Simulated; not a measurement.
**What other settings do to the phonons of PbS(001) slab, 2 layers**

Which inputs matter for the phonons of PbS(001) slab, 2 layers, and which break the run?

Program: an electronic-structure code. Level of theory: DFT PBEsol, scalar-relativistic, plane waves, PAW. Results are calculated unless marked as measured.

### Step 1. Set-up

The cell holds 4 atoms: 2 Pb and 2 S. Its edges and angles: a = 4.168 Å, b = 4.168 Å, c = 29.740 Å, α = 90.0°, β = 90.0°, γ = 90.0°. Vacuum lies along c.

### Step 2. Zone-centre response

The cell comes from relaxations at this level that are not shown. The zone centre comes first: it holds the modes that light can see, as far as symmetry allows. The response to a homogeneous field gives the Born charges and the dielectric tensor.

Contents of input.yaml:

```yaml
crystal:
  lattice:
    - [2.9472499588, 2.9472499588, 0.0]
    - [-2.9472499588, 2.9472499588, 0.0]
    - [0.0, 0.0, 29.74000956]
  atoms:
    - { symbol: Pb, position: [0.0, 0.0, 0.2213236739] }
    - { symbol: Pb, position: [0.5, 0.5, 0.315663376] }
    - { symbol: S, position: [0.5, 0.5, 0.2261371633] }
    - { symbol: S, position: [0.0, 0.0, 0.3108498867] }
  periodic: [true, true, false]
kpoints:
  mp_grid: { grid: [8, 8, 1] }
hamiltonian:
  xc: pbesol
scf:
  occupations: { method: fixed }
output:
  eigenvalues: true
phonons:
  method: dfpt
  dielectric: true
```

Launch:

```console
> dft run input.yaml --threads 8 --pin off --max-ram 14336MiB --backend cpu --events-out ev --progress --plain --runs-dir out
```

Numbers of over 12 decimals in the logs are rounded to 6 here.

What it wrote:

```text
Warning: phonons.dielectric: true without phonons.rigid_motions: the static dielectric tensor ε⁰ will be withheld (ε∞, Z* and the rows of modes are given); for a crystal or a slab, whose only rigid motions are the translations, set phonons.rigid_motions: translations
Warning: crystal.symmetry: narrowed to the stabiliser of the run's FFT grids — unitary ops 16 → 8. A phonons.method: dfpt run fills in the rows of the dynamical matrix that it does not solve by its symmetry operations, which is exact only for operations that map its FFT grids onto themselves: filled in by any other, the frequencies could depend on the order in which like atoms are typed, or, by more than the grids' own error, on where the crystal sits among the grids' points. Excluded: 8 operations. The run can therefore solve more perturbations, solve them on more k-points, or both, and cost more. [rest of the remark cut]
Engine: dft, aarch64-unknown-linux-gnu
Pseudopotentials: kind: paw
Pseudopotential: Pb, paw, valence charge 14, recommended cutoff 420 eV (normal), Pb.paw
Pseudopotential: S, paw, valence charge 6, recommended cutoff 420 eV (normal), S.paw
Functional definition: PBEsol
  exchange = pbesol_x
  correlation = pbesol_c
Crystal: 4 atoms, lattice volume = 516.660 Å³
Basis set: ecut = 420 eV, 10027 PW (Γ), exchange–correlation on 60×60×400 points (8 copies of the dense FFT grid, shifted against one another)
Bands: 24, of which v1, the nominal top of the filled ones, is band 20 counted from 1 (19 counted from 0)
Symmetry: 16 space group operations
k-points: 21 of 64 (irreducible under 2 space group operations, time reversal used)
Non-local potential: Pb, projectors of the file, l = 0: 2, l = 1: 2, l = 2: 2, l = 3: 2
Non-local potential: S, projectors of the file, l = 0: 2, l = 1: 2, l = 2: 2
PAW form: soft (Blöchl's): semilocal exchange-correlation on the pseudo side does not see the compensation charge
PAW frozen core: Pb, regenerated for the run's functional, and the local potential with it (the file was generated under x = pbe(κ = 0.804, μ = 0.219515), c = pbe(β = 0.066725))
PAW frozen core: S, regenerated for the run's functional, and the local potential with it (the file was generated under x = pbe(κ = 0.804, μ = 0.219515), c = pbe(β = 0.066725))
PAW one-centre angular grid: Pb, 590 points (default); XC on 64 Gauss nodes
PAW one-centre angular grid: S, 110 points (default); XC on 64 Gauss nodes
Initial density: superposition of atomic densities (neutral atoms: chi_scale 0, normalization atom), corrected by the library's trained network
Initial wavefunctions: pseudopotential atomic-orbital guess
Functional: x = pbesol(κ = 0.804, μ = 0.123457), c = pbesol(β = 0.046)
SCF iter   1: F=—  HF=-25281.477243 eV  |F-HF|=—  |Δ(HF+E_count)|=         —  Δρ=1.73e-3  dr2=4.26e-2  ethr=1.77e-3  ⟨swp⟩=7.4  Hψ=2770  notcnv=0  defer=32
preconditioner: auto → Resta (q_TF=auto, 1.781 Å⁻¹)  ε∞=1.6  [insulator: Δε(μ)=1.687 eV  Ē_g=13.878 eV  n_scr=52 (ndim 8)  ℏωp=10.3 eV  f_vac=0.760  ε∞_Penn≈1.6  vacuum switching on, ρ_ref=1.4e-2 e/Å³]
SCF iter   2: F=—  HF=-25281.468097 eV  |F-HF|=—  |Δ(HF+E_count)|=   9.15e-3  Δρ=6.93e-4  dr2=4.32e-3  ethr=1.07e-4  ⟨swp⟩=4.4  Hψ=1234  notcnv=0  defer=42
SCF iter   3: F=—  HF=-25281.467488 eV  |F-HF|=—  |Δ(HF+E_count)|=   6.09e-4  Δρ=2.44e-4  dr2=8.25e-4  ethr=1.08e-5  ⟨swp⟩=3.7  Hψ=1170  notcnv=0  defer=42
SCF iter   4: F=—  HF=-25281.467415 eV  |F-HF|=—  |Δ(HF+E_count)|=   7.31e-5  Δρ=5.82e-5  dr2=2.15e-5  ethr=2.06e-6  ⟨swp⟩=3.0  Hψ=920  notcnv=0  defer=42
SCF iter   5: F=—  HF=-25281.467431 eV  |F-HF|=—  |Δ(HF+E_count)|=   1.60e-5  Δρ=2.21e-5  dr2=4.17e-6  ethr=5.36e-8  ⟨swp⟩=3.4  Hψ=1157  notcnv=0  defer=42
SCF iter   6: F=—  HF=-25281.467434 eV  |F-HF|=—  |Δ(HF+E_count)|=   3.36e-6  Δρ=9.99e-6  dr2=1.30e-6  ethr=1.04e-8  ⟨swp⟩=2.9  Hψ=1081  notcnv=0  defer=42
SCF iter   7: F=—  HF=-25281.467463 eV  |F-HF|=—  |Δ(HF+E_count)|=   2.89e-5  Δρ=1.98e-6  dr2=3.87e-8  ethr=3.26e-9  ⟨swp⟩=3.2  Hψ=1004  notcnv=0  defer=42
SCF iter   8: F=—  HF=-25281.467463 eV  |F-HF|=—  |Δ(HF+E_count)|=   2.23e-8  Δρ=4.45e-7  dr2=8.31e-10  ethr=9.69e-11  ⟨swp⟩=3.1  Hψ=1115  notcnv=0  defer=42
SCF iter   9: F=-25281.467463 eV  HF=-25281.467463 eV  |F-HF|=1.82e-11  |Δ(HF+E_count)|=   1.54e-9  Δρ=9.77e-8  dr2=4.23e-11  ethr=1.00e-12  ⟨swp⟩=20.9  Hψ=5463  notcnv=0
the search or the solves at the SCF's close seem to have found levels that the self-consistency loop had missed (the run counts 1). By its estimate they hold under 1e-12 electrons; where the run keeps them, the occupations were computed again with them
SCF 1 converged in 9 iterations: F = -25281.467463 eV  dr2 = 4.23e-11
  greatest PAW one-centre occupation: 0.981 electrons in one spin orbital (limit 2), on the Pb atom at site 1 (counted from 0), in its partial waves of l = 2
DFPT response loops at Γ: preconditioner auto → none (the input reference at scf.mixing.eps_inf says where Resta's filter doesn't serve); β = 0.50; Broyden in place of MSR1
── the response to a field inside a basis, on 8×8×1 k-points: an SCF that follows is theirs, and a resumed run solves both again ──
Bands: 21, of which v1, the nominal top of the filled ones, is band 20 counted from 1 (19 counted from 0)
k-points: 10 of 64 (irreducible under 8 space group operations)
Initial density: handed on by an earlier stage of this run
Initial wavefunctions: pseudopotential atomic-orbital guess (no wavefunctions were taken with the density)
Eigensolver: Dense (10 Hₖ)
SCF iter   1: F=—  HF=-25281.458697 eV  |F-HF|=—  |Δ(HF+E_count)|=         —  Δρ=5.47e-5  dr2=4.35e-6  ethr=1.00e-1
preconditioner: auto → Resta (q_TF=auto, 1.781 Å⁻¹)  ε∞=1.6  [insulator: Δε(μ)=1.996 eV  Ē_g=12.903 eV  n_scr=52 (ndim 8)  ℏωp=10.3 eV  f_vac=0.762  ε∞_Penn≈1.6  vacuum switching on, ρ_ref=1.2e-2 e/Å³]
SCF iter   2: F=—  HF=-25281.458699 eV  |F-HF|=—  |Δ(HF+E_count)|=   2.21e-6  Δρ=2.61e-5  dr2=8.13e-7  ethr=1.09e-8
SCF iter   3: F=—  HF=-25281.458700 eV  |F-HF|=—  |Δ(HF+E_count)|=   9.91e-7  Δρ=7.62e-6  dr2=2.07e-7  ethr=2.03e-9
SCF iter   4: F=-25281.458700 eV  HF=-25281.458700 eV  |F-HF|=5.86e-10  |Δ(HF+E_count)|=   3.01e-8  Δρ=1.21e-6  dr2=5.43e-9  ethr=5.17e-10
SCF 1 converged in 4 iterations: F = -25281.458700 eV  dr2 = 5.43e-9
DFPT response loops at Γ: mixed as the last ones told, above
SCF converged after 9 iterations
Free energy (F): -25281.467463 eV
Harris-Foulkes:  -25281.467463 eV  (|F-HF|=1.82e-11)
Internal energy: -25281.467463 eV  (E = F + TS)
E sigma→0 (E₀):  -25281.467463 eV
Fermi energy:    -4.474596 eV
--- Per-component energies (eV) ---
  E_band       = -601.149536
  E_kinetic    = 788.129317
  E_local      = -50505.551013  (includes V_loc(G=0)·N_el)
  E_nonlocal   = 761.753807
  E_hartree    = 24734.827952
  E_xc         = -630.332842
  E_vxc        = -439.898484  (∫ρ·V_xc dr)
  E_paw        = -21676.568984  (= ΣΔE_a)
  E_vpaw       = -675.239818  (= ΣTr[D̂ρ^β])
  E_aug_tail   = 0.000096  (compensation charges beyond the density's cutoff)
  E_ewald      = 21246.026073
  E_core_change = 0.248132  (= ΣΔE_core)
  E_smearing   = -0.000000  (= −TS)
  E_closure    = 0.000000  (closes the sum)
  Σ components = -25281.467463   (vs F -25281.467463, Δ=0.00e0)
--- Band table (eV; the first three rows and the last of 21) ---
  k-point 0: bands = [... 16 lower, -7.2121, -6.0832, -6.0832, -4.8321, -2.5697, -0.5093 (-0.5118°), 0.1533, 0.1684]
  k-point 1: bands = [... 16 lower, -7.0074, -5.9817, -5.7789, -4.8818, -2.5094, -0.4817 (-0.4826°), -0.1419, 0.1747]
  k-point 2: bands = [... 16 lower, -6.5331, -5.7287, -5.1083, -5.0630, -2.2782, -1.6680, -0.7432, -0.5063]
  k-point 20: bands = [... 16 lower, -7.5365, -7.5365, -6.0559, -6.0559, -0.3916, -0.3916, 0.7265, 0.7265]
  ° read free of the cell's end (the report's vacuum.weakly_bound_levels)
--- Phonons (Γ-DFPT): 8 representative perturbations + reference, on 21 of 64 k-points (Σ response iterations 41) ---
  ASR residual: 9.478e-5 → 0.000e0 eV/Å²; symmetrization residual: 3.857e-5 eV/Å²
  The last average, over the group as it would stand without the narrowing to the FFT grids, took up to 1.788e-5 eV/Å² of the zone centre's force constants
  ASR residual per site (eV/Å²): 4.00e-5 7.57e-5 9.48e-5 7.53e-5
  Γ frequencies (cm⁻¹): 0.00 0.00 0.00 37.03 37.03 60.87 64.50 64.50 152.84 152.84 212.10 267.56
  ε∞ (high-frequency dielectric tensor):
        3.937728    -0.000000     0.000000
       -0.000000     3.937728    -0.000000
        0.000000    -0.000000     1.178634
  α∞ (the layer's polarisability for a field applied outside it; Å, Gaussian; ε∞ is over the cell's 29.740 Å):
        6.952529    -0.000000     0.000000
       -0.000000     6.952529    -0.000000
        0.000000    -0.000000     0.422762
  ε⁰ (static dielectric tensor): not given — the deck does not say what the cell's rigid motions are, and on a molecule in a box or a wire the rigid rotations would enter the sum over the modes at Γ. For a crystal or a slab, whose only rigid motions are the translations, set phonons.rigid_motions: translations.
  Born effective charges Z* (e; rows j = field, columns β = displacement):
    site 0:
         4.59093   -0.00000    0.00000
         0.00000    4.59093   -0.00000
         0.00000   -0.00000    0.29737
    site 1:
         4.59093   -0.00000   -0.00000
        -0.00000    4.59093    0.00000
        -0.00000   -0.00000    0.29737
    site 2:
        -4.59093    0.00000    0.00000
        -0.00000   -4.59093   -0.00000
         0.00000   -0.00000   -0.29737
    site 3:
        -4.59093    0.00000    0.00000
        -0.00000   -4.59093    0.00000
         0.00000    0.00000   -0.29737
  Z* charge neutrality: 2.207e-2 e pre-enforcement
  solved inside a basis spanned on kpoints, on 8×8×1 k-points, its susceptibility summed on 16×16×2: ε∞ is read to err by 1.5e-2, Z* by 3.3e-2 e (field_mesh: kpoints solves on kpoints); Z* is corrected for what the basis lacks
  optical modes at Γ without the LO–TO term, one row a degenerate level:
      ω (cm⁻¹)  modes    IR ((D/Å)²/amu)
         37.03      2             0.0000
         60.87      1             0.0000
         64.50      2            70.0551
        152.84      2             0.0000
        212.10      1             0.0000
        267.56      1             0.1470
```

It took 2.4 min on 8 threads of Arm Neoverse N1, shared host; peak memory 2 GiB; 18 min of CPU time.

Numbers from this step:

| Property | Result |
| --- | --- |
| gap on the k-mesh | 1.733 eV |
| sum-rule residual before enforcement | 9.48e-5 eV/Å² |
| miss of the charge sum rule | 0.02207 e |
| estimated error of the dielectric tensor | 0.01502 |
| estimated error of the Born charges | 0.03324 e |
| point group | 4/mmm |
| area per atom | 4.343 Å² |
| highest optical mode at the zone centre (no LO-TO term) | 267.6 cm⁻¹ |
| lowest optical zone-centre mode | 37.03 cm⁻¹ |
| largest Born charge (third of the trace) | 3.160 e |

Without the LO-TO term. Patterns of degenerate modes are one choice out of their space. The modes at Γ (shares of kinetic energy by element, %):

| mode | frequency (cm⁻¹) | symmetry | Pb % | S % |
| --- | --- | --- | --- | --- |
| 1 | 0.0 | acoustic | 87 | 13 |
| 2 | 0.0 | acoustic | 87 | 13 |
| 3 | 0.0 | acoustic | 87 | 13 |
| 4 | 37.0 | Eg | 99 | 1 |
| 5 | 37.0 | Eg | 99 | 1 |
| 6 | 60.9 | A1g | 88 | 12 |
| 7 | 64.5 | Eu | 13 | 87 |
| 8 | 64.5 | Eu | 13 | 87 |
| 9 | 152.8 | Eg | 1 | 99 |
| 10 | 152.8 | Eg | 1 | 99 |
| 11 | 212.1 | A1g | 12 | 88 |
| 12 | 267.6 | A2u | 13 | 87 |

Displacements in mode 4 (37.0 cm⁻¹), the largest set to 1:
```
Pb1  0.02  1.00  0.00
Pb2 -0.02 -1.00  0.00
S3   0.01  0.24  0.00
S4  -0.01 -0.24  0.00
```

Displacements in mode 6 (60.9 cm⁻¹), the largest set to 1:
```
Pb1  0.00  0.00 -1.00
Pb2  0.00  0.00  1.00
S3   0.00  0.00  0.94
S4   0.00  0.00 -0.94
```

Before it was imposed, the acoustic sum rule was missed by 9.5e-5 eV/Å² and the charge sum rule by 0.022 e. Small misses are needed for a sound result but don't prove that mesh and cutoff are converged. The lowest optical mode is real, 37.0 cm⁻¹.

### Step 3. Response at finite wavevector

Stability and thermal properties need the whole zone. Linear response on a 4×4×1 q mesh gives force constants as far as a supercell of that size would, and the tensors from the zone-centre run are typed in so that the long-range dipole term is interpolated apart.

input.yaml, the sections that differ from step 2:

```yaml
phonons:
  method: dfpt
  qmesh: [4, 4, 1]
  temperatures: { t_max: 1000, t_step: 50 }
  qpath:
    path: [[0.0, 0.0, 0.0], [0.0, 0.5, 0.0], [0.5, 0.5, 0.0], [0.0, 0.0, 0.0]]
    npoints: 10
  isolated: true
  non_analytic_term:
    high_frequency_dielectric_tensor: [[3.9377, 0.0, 0.0], [0.0, 3.9377, 0.0], [0.0, 0.0, 1.1786]]
    born_effective_charges:
      - { species: Pb, tensor: [[4.5909, 0.0, 0.0], [0.0, 4.5909, 0.0], [0.0, 0.0, 0.2974]] }
      - { species: Pb, tensor: [[4.5909, 0.0, 0.0], [0.0, 4.5909, 0.0], [0.0, 0.0, 0.2974]] }
      - { species: S, tensor: [[-4.5909, 0.0, 0.0], [0.0, -4.5909, 0.0], [0.0, 0.0, -0.2974]] }
      - { species: S, tensor: [[-4.5909, 0.0, 0.0], [0.0, -4.5909, 0.0], [0.0, 0.0, -0.2974]] }
    source: "zone-centre run at this cell"
# crystal, kpoints, hamiltonian, scf, output: as in step 2
```

What it wrote:

```text
Warning: phonons: the dynamical matrix that this run interpolates holds no multipole term above the dipole-dipole one, and a site of this crystal is no centre of inversion, so its interpolated transverse optical and acoustic branches and sound speeds can stay off near Gamma, and the density of states and the thermodynamics with them. What a run solves at a wave vector of phonons.qpoints, Gamma apart, where the deck admits one, is free of this, and under fd what a larger phonons.supercell samples
[...]
Crystal: 4 atoms, lattice volume = 516.660 Å³
Basis set: ecut = 420 eV, 10027 PW (Γ), exchange–correlation on 60×60×400 points (8 copies of the dense FFT grid, shifted against one another)
Bands: 24, of which v1, the nominal top of the filled ones, is band 20 counted from 1 (19 counted from 0)
Symmetry: 16 space group operations
k-points: 15 of 64 (irreducible under 8 space group operations)
[...]
SCF iter   1: F=—  HF=-25281.477435 eV  |F-HF|=—  |Δ(HF+E_count)|=         —  Δρ=1.74e-3  dr2=4.30e-2  ethr=1.77e-3  ⟨swp⟩=7.4  Hψ=1997  notcnv=0  defer=24
[...]
SCF iter  10: F=-25281.467463 eV  HF=-25281.467463 eV  |F-HF|=7.28e-12  |Δ(HF+E_count)|=  7.28e-12  Δρ=2.38e-8  dr2=3.26e-12  ethr=1.00e-12  ⟨swp⟩=20.3  Hψ=3380  notcnv=0
[...]
SCF 1 converged in 10 iterations: F = -25281.467463 eV  dr2 = 3.26e-12
[...]
NSCF: frozen V_eff on 15 k-points
[...]
DFPT response loops at q = (0, 0, 0) (fractional): preconditioner auto → none (the input reference at scf.mixing.eps_inf says where Resta's filter doesn't serve); β = 0.50; Broyden in place of MSR1
[...]
SCF converged after 10 iterations
Free energy (F): -25281.467463 eV
[...]
Internal energy: -25281.467463 eV  (E = F + TS)
E sigma→0 (E₀):  -25281.467463 eV
Fermi energy:    -4.474601 eV
[...]
--- Band table (eV; the first three rows and the last of 15) ---
  k-point 0: bands = [... 16 lower, -7.2121, -6.0832, -6.0832, -4.8321, -2.5697, -0.5093 (-0.5118°), 0.1533, 0.1685]
  k-point 1: bands = [... 16 lower, -7.0074, -5.9817, -5.7789, -4.8818, -2.5094, -0.4817 (-0.4826°), -0.1419, 0.1747]
  k-point 2: bands = [... 16 lower, -6.5331, -5.7287, -5.1083, -5.0630, -2.2782, -1.6680, -0.7432, -0.5063]
  k-point 14: bands = [... 16 lower, -7.5365, -7.5365, -6.0559, -6.0559, -0.3916, -0.3916, 0.7265, 0.7265]
  ° read free of the cell's end (the report's vacuum.weakly_bound_levels)
--- Phonons (Γ-DFPT): 8 representative perturbations + reference (Σ response iterations 38) ---
  ASR residual: 1.191e-4 → 0.000e0 eV/Å²; symmetrization residual: 1.392e-5 eV/Å²
[...]
ASR residual per site (eV/Å²): 1.32e-5 1.35e-5 1.19e-4 1.03e-4
[...]
--- Phonons (arbitrary-q DFPT): 6 irreducible q on the 4×4×1 mesh ---
  q = [0.0000, 0.0000, 0.0000] (star 1, of the zone-centre solve; hermiticity 4.00e-6, symmetrization 1.11e-12, taken by the last average 3.31e-7): -0.00 0.00 0.00 37.03 37.03 60.87 64.50 64.50 152.84 152.84 212.10 267.56
  q = [0.0000, 0.2500, 0.0000] (star 4, 8 solved perturbations in 416 linear systems a pass and spin channel, the states on 64 of 64 k-point pairs; hermiticity 7.04e-6, symmetrization 3.75e-10, taken by the last average 8.02e-7): 22.07 34.73 44.95 48.94 70.47 72.75 159.87 165.85 175.02 210.97 232.04 258.24
[...]
q = [0.2500, 0.2500, 0.0000] (star 4, 12 solved perturbations on 36 of 64 k-point pairs; hermiticity 7.94e-6, symmetrization 4.88e-10, taken by the last average 7.77e-7): 28.82 34.24 49.52 50.07 72.14 80.52 94.49 157.96 195.92 201.64 232.86 246.73
[...]
sum rule: each row above includes the acoustic sum rule's correction from the zone centre's row sums; it moved no ω² by more than (1.00 cm⁻¹)²
  mesh force constants: q→R imaginary residual 1.56e-18; ASR residual 1.191e-4 → 0.000e0 eV/Å²; symmetrization residual 7.105e-15 eV/Å²
  interpolated dispersion: 31 rows × 12 modes
  density of states and harmonic sums: on the 16×16×1 q-mesh, interpolated from the force constants of a 4×4×1 supercell (with the dipole–dipole term of supplied tensors)
  largest difference from the sums on the solved wave vectors: F 5.79e-2 eV, S 7.30e-5 and C_V 1.51e-5 eV/K
  zero-point energy: 0.091227 eV/cell   skipped modes (ω ≤ 0): 3   left out of the sums: 9.77e-4 of the cell's modes: C_V's classical limit lies that fraction below 3 k_B per atom; for a crystal, a wire or a layer, F and S can be off by more, and a phonons.interpolated_qmesh denser along its periods is the remedy for the sampling
```

It took 13 min on 8 threads; peak memory 2.9 GiB; 1.6 h of CPU time.

This step gave:

```yaml
sum_rule_residual_before_enforcement: 1.19e-4 eV/Å²
lowest_frequency_on_the_path: 0 cm⁻¹
highest_frequency_on_the_path_or_at_a_solved_wavevector: 267.6 cm⁻¹
mean_frequency: 122.2 cm⁻¹
lowest_mode_on_the_q_mesh_acoustic_modes_at_gamma_apart: 22.07 cm⁻¹
zero_point_energy_per_atom: 22.81 meV
heat_capacity_at_300_k: 23.95 J/(mol atoms K)
vibrational_entropy_at_300_k: 45.15 J/(mol atoms K)
```

Frequencies (cm⁻¹) solved at each irreducible wavevector; negative means imaginary. Frequencies by wavevector, by row:

| q in reciprocal lattice units | star | mode 1 | mode 2 | mode 3 | mode 4 | mode 10 | mode 11 | mode 12 |
| --- | --- | --- | --- | --- | --- | --- | --- | --- |
| 0 0 0 | 1 | 0 | 0 | 0 | 37 | 152.8 | 212.1 | 267.6 |
| 0 0.25 0 | 4 | 22.1 | 34.7 | 45 | 48.9 | 211 | 232 | 258.2 |
| 0 -0.5 0 | 2 | 42.3 | 42.3 | 49.5 | 49.5 | 202.1 | 246.6 | 246.6 |
| 0.25 0.25 0 | 4 | 28.8 | 34.2 | 49.5 | 50.1 | 201.6 | 232.9 | 246.7 |
| 0.25 -0.5 0 | 4 | 39.4 | 39.4 | 48.5 | 48.5 | 182.4 | 236 | 236 |
| -0.5 -0.5 0 | 1 | 40 | 40 | 43.2 | 43.2 | 163.3 | 225.9 | 225.9 |

Symmetry leaves 6 wavevectors to solve. The lowest mode among them, the acoustic zeros apart, lies at q = (0, 0.25, 0) and is real, 22.1 cm⁻¹.

(Continued in part 2 of 2.)

[Logs are printed without paths, hosts, clocks, repeated set-up lines and the standing remarks that a program may print on its own settings, such as how far it seeks lower states.]

[Hosts, paths, dates, database ids (printed as entryN), source tags and the programs' standing remarks are cut or masked in the printed files.]
